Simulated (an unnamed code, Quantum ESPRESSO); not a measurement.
# blue phosphorene, 3×3 cell, one P replaced by C: simulated STM images, part 4 of 5

Aim: filled- and empty-state images of blue phosphorene, 3×3 cell, one P replaced by C in the Tersoff-Hamann picture.

Quantum ESPRESSO 7.5; plane-wave DFT, PBE, GBRV ultrasoft pseudopotentials; geometry and cross-check by the unnamed code with PAW datasets.

So far. Step 2 (Geometry from the unnamed code): The relaxation lowers the energy by 134 meV an atom. Step 4 (Electrostatic potential): A straight line through the vacuum has a slope of 3 meV/Å; the tail of the density may enter that fit.

## (8) States from -0.4 to 0.4 eV

The input, ildos2.in:

```
&inputpp
  prefix = 'nscf'
  outdir = './out'
  filplot = 'ildos2.dat'
  plot_num = 10
  emin = -2.4215
  emax = -1.6215
/
```

Command:

```bash
> OMP_NUM_THREADS=1 mpirun -n 4 pp.x -in ildos2.in > ildos2.out
```

Numbers from this step:

```
corrugation, -0.4 to 0.4 eV, current set at 3.5 Å                                   : 1.364 Å
decay constant κ of the states from -0.4 to 0.4 eV (the density falls as exp(−2κz)) : 1.135 Å⁻¹
```

Window -0.4 to 0.4 eV. Planar mean of the window's density against height over the top atom:

```tsv
height over the top atom (Å)	planar mean of the window's density (e/Å³)
1.50	0.00105
1.70	7.0e-4
1.90	4.6e-4
2.10	3.0e-4
2.30	1.9e-4
2.50	1.3e-4
2.70	8.1e-5
2.90	5.2e-5
3.10	3.3e-5
3.30	2.1e-5
3.50	1.3e-5
3.70	8.3e-6
3.90	5.3e-6
4.10	3.3e-6
4.30	2.1e-6
4.50	1.3e-6
4.70	8.1e-7
4.90	5.1e-7
```

Tip height over the top atom over a1 and a2. Window -0.4 to 0.4 eV about the Fermi level; constant current, set by the mean density at 3.5 Å.

Ten even steps from '0' (2.44 Å) to '9' (3.78 Å), each cell a mean:
```
999988765321000001124567889999
999988754210011001235678999999
999887642100111001346788999999
998876531000000002457889999999
888765421000000024567888899999
877765432111112345677788888888
777766543323345666777776666677
777777655444567777776655445566
888887766566778888776532234567
899988776677889988765410135678
999988777788999998765322356789
999988888899999998765444678899
999988888899999998766556789999
999988889999999998776677899999
999888889999999988777788999999
989999989999999988777789999999
898889889999998887777889999999
899898888888888766667788888888
899988888887776655566777888888
888888887776654333455667778888
999988876654432101234566778899
999988776543110000134566788999
```
Columns: a1 from 0 to 0.978; rows upwards: a2 from 0 to 0.978.

## (9) The same in the unnamed code

A second code with its own PAW datasets, on the same atoms.

Level of this step: plane-wave DFT, PBE, unnamed-code PAW (unnamed code).

The input, input.yaml:

```yaml
crystal:
  lattice:
    - [9.84, 0.0, 0.0]
    - [-4.92, 8.5216899732, 0.0]
    - [0.0, 0.0, 16.24]
  atoms:
    - { symbol: P, position: [0.2160634082, 0.1172699251, 0.4633064243] }
    - { symbol: P, position: [0.2160634082, 0.4321268164, 0.4633064243] }
    - { symbol: P, position: [0.2239134043, 0.7786233688, 0.4661513844] }
    - { symbol: P, position: [0.5547099645, 0.1094199291, 0.4661513844] }
    - { symbol: P, position: [0.5588929, 0.4461131166, 0.4640712957] }
    - { symbol: P, position: [0.5547099645, 0.7786233688, 0.4661513844] }
    - { symbol: P, position: [0.901206517, 0.1172699251, 0.4633064243] }
    - { symbol: P, position: [0.8872202167, 0.4461131166, 0.4640712957] }
    - { symbol: P, position: [0.8872202167, 0.7744404334, 0.4640712957] }
    - { symbol: C, position: [0.1111111111, 0.2222222222, 0.489574052], spin: 1.0 }
    - { symbol: P, position: [0.1077302404, 0.5500041139, 0.5406640429] }
    - { symbol: P, position: [0.1077302404, 0.8910594598, 0.5406640429] }
    - { symbol: P, position: [0.4422738735, 0.2256030929, 0.5406640429] }
    - { symbol: P, position: [0.4422738735, 0.5500041139, 0.5406640429] }
    - { symbol: P, position: [0.4444444444, 0.8888888889, 0.5435039801] }
    - { symbol: P, position: [0.7833292194, 0.2256030929, 0.5406640429] }
    - { symbol: P, position: [0.7777777778, 0.5555555556, 0.5423503972] }
    - { symbol: P, position: [0.7833292194, 0.8910594598, 0.5406640429] }
magnetization:
  spin_polarized: true
kpoints:
  mp_grid: { grid: [5, 5, 1] }
hamiltonian:
  xc: pbe
scf:
  occupations: { method: fermi_dirac, width: 0.05 }
  convergence: { dr2_threshold: 1.0e-08 }
output:
  band_densities:
    - { e_range: [-1.0, 0.0] }
    - { e_range: [0.0, 1.0] }
    - { e_range: [-0.4, 0.4] }
  write_potential: true
  write_density: true
  volumetric_format: npy
```

Command:

```bash
> dft run input.yaml --threads 4 --pin off --max-ram 8192MiB --backend cpu --events-out ev --progress --plain --runs-dir out
```

Numbers of over 12 decimals in the logs are rounded to 6 here.

The program printed:

```text
[...]
Crystal: 18 atoms, lattice volume = 1361.780 Å³
Basis set: ecut = 420 eV, 26719 PW (Γ)
Bands: 63, of which v1, the nominal top of the filled ones, is band 45 counted from 1 (44 counted from 0)
Symmetry: 6 space group operations
[...]
k-points: 5 of 25 (time reversal used)
[...]
Starting moments: Σ|m| = 1 μB on 1 of 18 sites
[...]
SCF iter   1: F=—  HF=-13096.618802 eV  |F-HF|=—  |Δ(HF+E_count)|=         —  Δρ=1.36e-2 (↑1.10e-2 ↓1.36e-2)  dr2=8.37e0  dr2_m=1.22e-1  M=0.758 μB ∫|m|=0.880 μB  β_m=0.30  ethr=3.10e-3  ⟨swp⟩=10.3  Hψ=4022  notcnv=0  defer=8
[...]
SCF iter   2: F=—  HF=-13095.683739 eV  |F-HF|=—  |Δ(HF+E_count)|=   9.35e-1  Δρ=9.28e-3 (↑7.73e-3 ↓9.28e-3)  dr2=4.22e0  dr2_m=6.54e-2  M=0.762 μB ∫|m|=0.870 μB  β_m=0.30  ethr=3.10e-3  ⟨swp⟩=1.7  Hψ=795  notcnv=0  defer=25
spin-set hold released at iteration 2 (site moments show no strong build): the magnetisation degrees of freedom join the quasi-Newton model from the next iteration; the mixer history was kept
SCF iter   3: F=—  HF=-13094.880338 eV  |F-HF|=—  |Δ(HF+E_count)|=   8.03e-1  Δρ=3.87e-3 (↑3.87e-3 ↓2.94e-3)  dr2=4.46e-1  dr2_m=3.75e-2  M=0.764 μB ∫|m|=0.865 μB  β_m=0.30  ethr=3.10e-3  ⟨swp⟩=2.7  Hψ=1063  notcnv=0  defer=25
[...]
SCF iter  19: F=-13094.932030 eV  HF=-13094.932030 eV  |F-HF|=2.89e-9  |Δ(HF+E_count)|=   2.53e-9  Δρ=1.15e-7 (↑1.10e-7 ↓1.15e-7)  dr2=5.51e-10  dr2_m=9.28e-11  M=0.870 μB ∫|m|=0.998 μB  ethr=1.00e-12  ⟨swp⟩=3.0  Hψ=1444  notcnv=0
SCF 1 converged in 19 iterations: F = -13094.932030 eV  dr2 = 5.51e-10
[...]
SCF converged after 19 iterations
Magnetization: 0.8696 μB (44.9348 up, 44.0652 down)
Absolute magnetization: 1.0004 μB (∫|ρ↑−ρ↓|, with the PAW one-centre terms)
[...]
Per-site moments (μB) at R_I (Å): [(0.013511, 0.758549), (0.013511, 0.758549), (-0.00172643, 0.932452), (-0.00172643, 0.932452), (0.00517744, 0.929930), (-0.00172643, 0.932452), (0.013511, 0.758549), (0.00517744, 0.929930), (0.00517744, 0.929930), (0.224044, 0.758549), (0.020329, 0.929930), (0.020329, 0.929930), (0.020329, 0.929930), (0.020329, 0.929930), (0.00254292, 0.932452), (0.020329, 0.929930), (0.00242209, 0.931128), (0.020329, 0.929930)]
Free energy (F): -13094.932030 eV
[...]
Internal energy: -13094.915878 eV  (E = F + TS)
E sigma→0 (E₀):  -13094.923954 eV
Entropy (-TS):   -0.016153 eV (-0.897 meV/atom)
Fermi energy:    -2.012881 eV
[...]
--- Band table (eV; the first three rows and the last of 10) ---
  k-point 0 ↑: bands = [... 41 lower, -3.3908, -3.1521, -3.1521, -2.5120, -1.3241, -1.2600, -1.2600, -1.0766, ... 14 higher]
  k-point 1 ↑: bands = [... 41 lower, -3.3507, -3.1156, -3.1026, -2.3247, -1.2004, -0.9875, -0.9105, -0.8738, ... 14 higher]
  k-point 2 ↑: bands = [... 41 lower, -3.3078, -3.1334, -3.0561, -2.1462, -1.1005, -0.5611, -0.3232, -0.2533, ... 14 higher]
  k-point 4 ↓: bands = [... 41 lower, -3.2600, -3.1184, -3.0529, -1.6348, -0.6632, -0.2064, 0.0359, 0.0807, ... 14 higher]
--- Band densities, each state counted as filled ---
  window                                       electrons  max residual (eV)  cut levels
  e_range: [-1, 0]                   1.000000 + 0.280000             2.7e-6           0
  e_range: [0, 1]                    0.680000 + 1.640000             2.4e-4           0
  e_range: [-0.4, 0.4]               0.960000 + 1.000000             6.3e-5           0
```

Run time: 41 s. Hardware: 4 threads; peak memory 2.6 GiB.

Numbers from this step:

| Item | Value |
| --- | --- |
| free energy | -13094.9320 eV |
| energy at zero smearing | -13094.9240 eV |
| smearing term TS | 0.01615 eV |
| Fermi energy | -2.013 eV |
| magnetization | 0.8696 μB |
| absolute magnetization | 1.000 μB |
| corrugation, -1 to 0 eV, current set at 3.5 Å | 1.362 Å |
| decay constant κ of the states from -1 to 0 eV (the density falls as exp(−2κz)) | 1.215 Å⁻¹ |
| apparent barrier height (κ/0.512)², -1 to 0 eV | 5.621 eV |
| corrugation, 0 to 1 eV, current set at 2.5 Å | 0.8178 Å |
| corrugation, 0 to 1 eV, current set at 3.5 Å | 0.8974 Å |
| decay constant κ of the states from 0 to 1 eV (the density falls as exp(−2κz)) | 1.183 Å⁻¹ |
| apparent barrier height (κ/0.512)², 0 to 1 eV | 5.334 eV |
| corrugation, -0.4 to 0.4 eV, current set at 3.5 Å | 1.338 Å |

Tip height over the top atom over a1 and a2. Window -1 to 0 eV about the Fermi level; constant current, set by the mean density at 3.5 Å.

Values in Å, 12 rows by 16 columns, each cell a mean:
```
3.71 3.70 3.65 3.52 3.28 2.94 2.65 2.53 2.54 2.75 3.11 3.41 3.59 3.68 3.71 3.71
3.72 3.68 3.58 3.37 2.97 2.57 2.53 2.53 2.53 2.88 3.29 3.54 3.67 3.71 3.71 3.71
3.60 3.55 3.41 3.18 2.84 2.65 2.64 2.67 2.86 3.18 3.42 3.55 3.60 3.59 3.58 3.60
3.44 3.46 3.42 3.32 3.17 3.07 3.10 3.23 3.36 3.43 3.44 3.41 3.33 3.28 3.31 3.38
3.52 3.60 3.59 3.50 3.39 3.38 3.47 3.57 3.60 3.54 3.38 3.12 2.79 2.78 3.07 3.34
3.68 3.70 3.65 3.55 3.50 3.56 3.66 3.70 3.67 3.53 3.28 2.88 2.55 2.90 3.31 3.55
3.72 3.68 3.60 3.53 3.55 3.64 3.71 3.72 3.66 3.52 3.29 3.07 3.14 3.39 3.58 3.69
3.67 3.60 3.53 3.52 3.58 3.66 3.71 3.72 3.67 3.54 3.39 3.37 3.51 3.64 3.71 3.72
3.58 3.53 3.52 3.53 3.58 3.66 3.71 3.72 3.65 3.52 3.46 3.54 3.66 3.72 3.70 3.65
3.52 3.51 3.51 3.52 3.57 3.62 3.65 3.61 3.50 3.39 3.43 3.56 3.64 3.65 3.60 3.55
3.54 3.54 3.53 3.52 3.52 3.51 3.46 3.33 3.13 3.11 3.29 3.44 3.52 3.53 3.53 3.53
3.63 3.62 3.60 3.54 3.44 3.29 3.07 2.78 2.60 2.81 3.11 3.32 3.47 3.56 3.60 3.62
```
Columns: a1 from 0 to 0.972; rows upwards: a2 from 0 to 0.972.

Tip height over the top atom over a1 and a2. Window 0 to 1 eV about the Fermi level; constant current, set by the mean density at 2.5 Å.

Ten even steps from '0' (1.94 Å) to '9' (2.75 Å), each cell a mean:
```
888877765544444444444444455667788888
899988765544444444444444566788999888
999998765433334444433334678999999989
999998754322334443322346789999988889
999987653223344433223467899998877788
899887654333444433345678898877655678
888887765444444445677888887654334567
889988765544445567889988765431124567
899998765544456789999987643100124567
999998764334467899999875421000124578
999987643224578999998754210001235678
999875422235678999987654333333456789
888764322345778899887665555556678889
876654334456778899988877777778889988
765554445566778999999988888999999887
655555555556778999999988899999998876
555555555556678999998888899999887655
455555544445677888877777888887765444
455554433234566776655556677765433334
555554322223455554333344555543222344
666554432334444443222344444433334455
776665544444444433333444444444556666
```
Columns: a1 from 0 to 0.972; rows upwards: a2 from 0 to 0.972.

Site moment by atom:

```tsv
atom	site moment (μB)
P1	0.014
P2	0.014
P3	-0.002
P4	-0.002
P5	0.005
P6	-0.002
P7	0.014
P8	0.005
P9	0.005
C10	0.224
P11	0.020
P12	0.020
P13	0.020
P14	0.020
P15	0.003
P16	0.020
P17	0.002
P18	0.020
```

[end of part 4 of 5]

[Logs are printed without paths, hosts, clocks, repeated set-up lines and the standing remarks that a program may print on its own settings, such as how far it seeks lower states.]

[Hosts, paths, dates, database ids (printed as entryN), source tags and the programs' standing remarks are cut or masked in the printed files.]

[Maps of the electrostatic potential energy from the unnamed code leave out the sawtooth potential of an applied field or a dipole correction, so their vacuum need not be flat; planar profiles and work functions include it.]
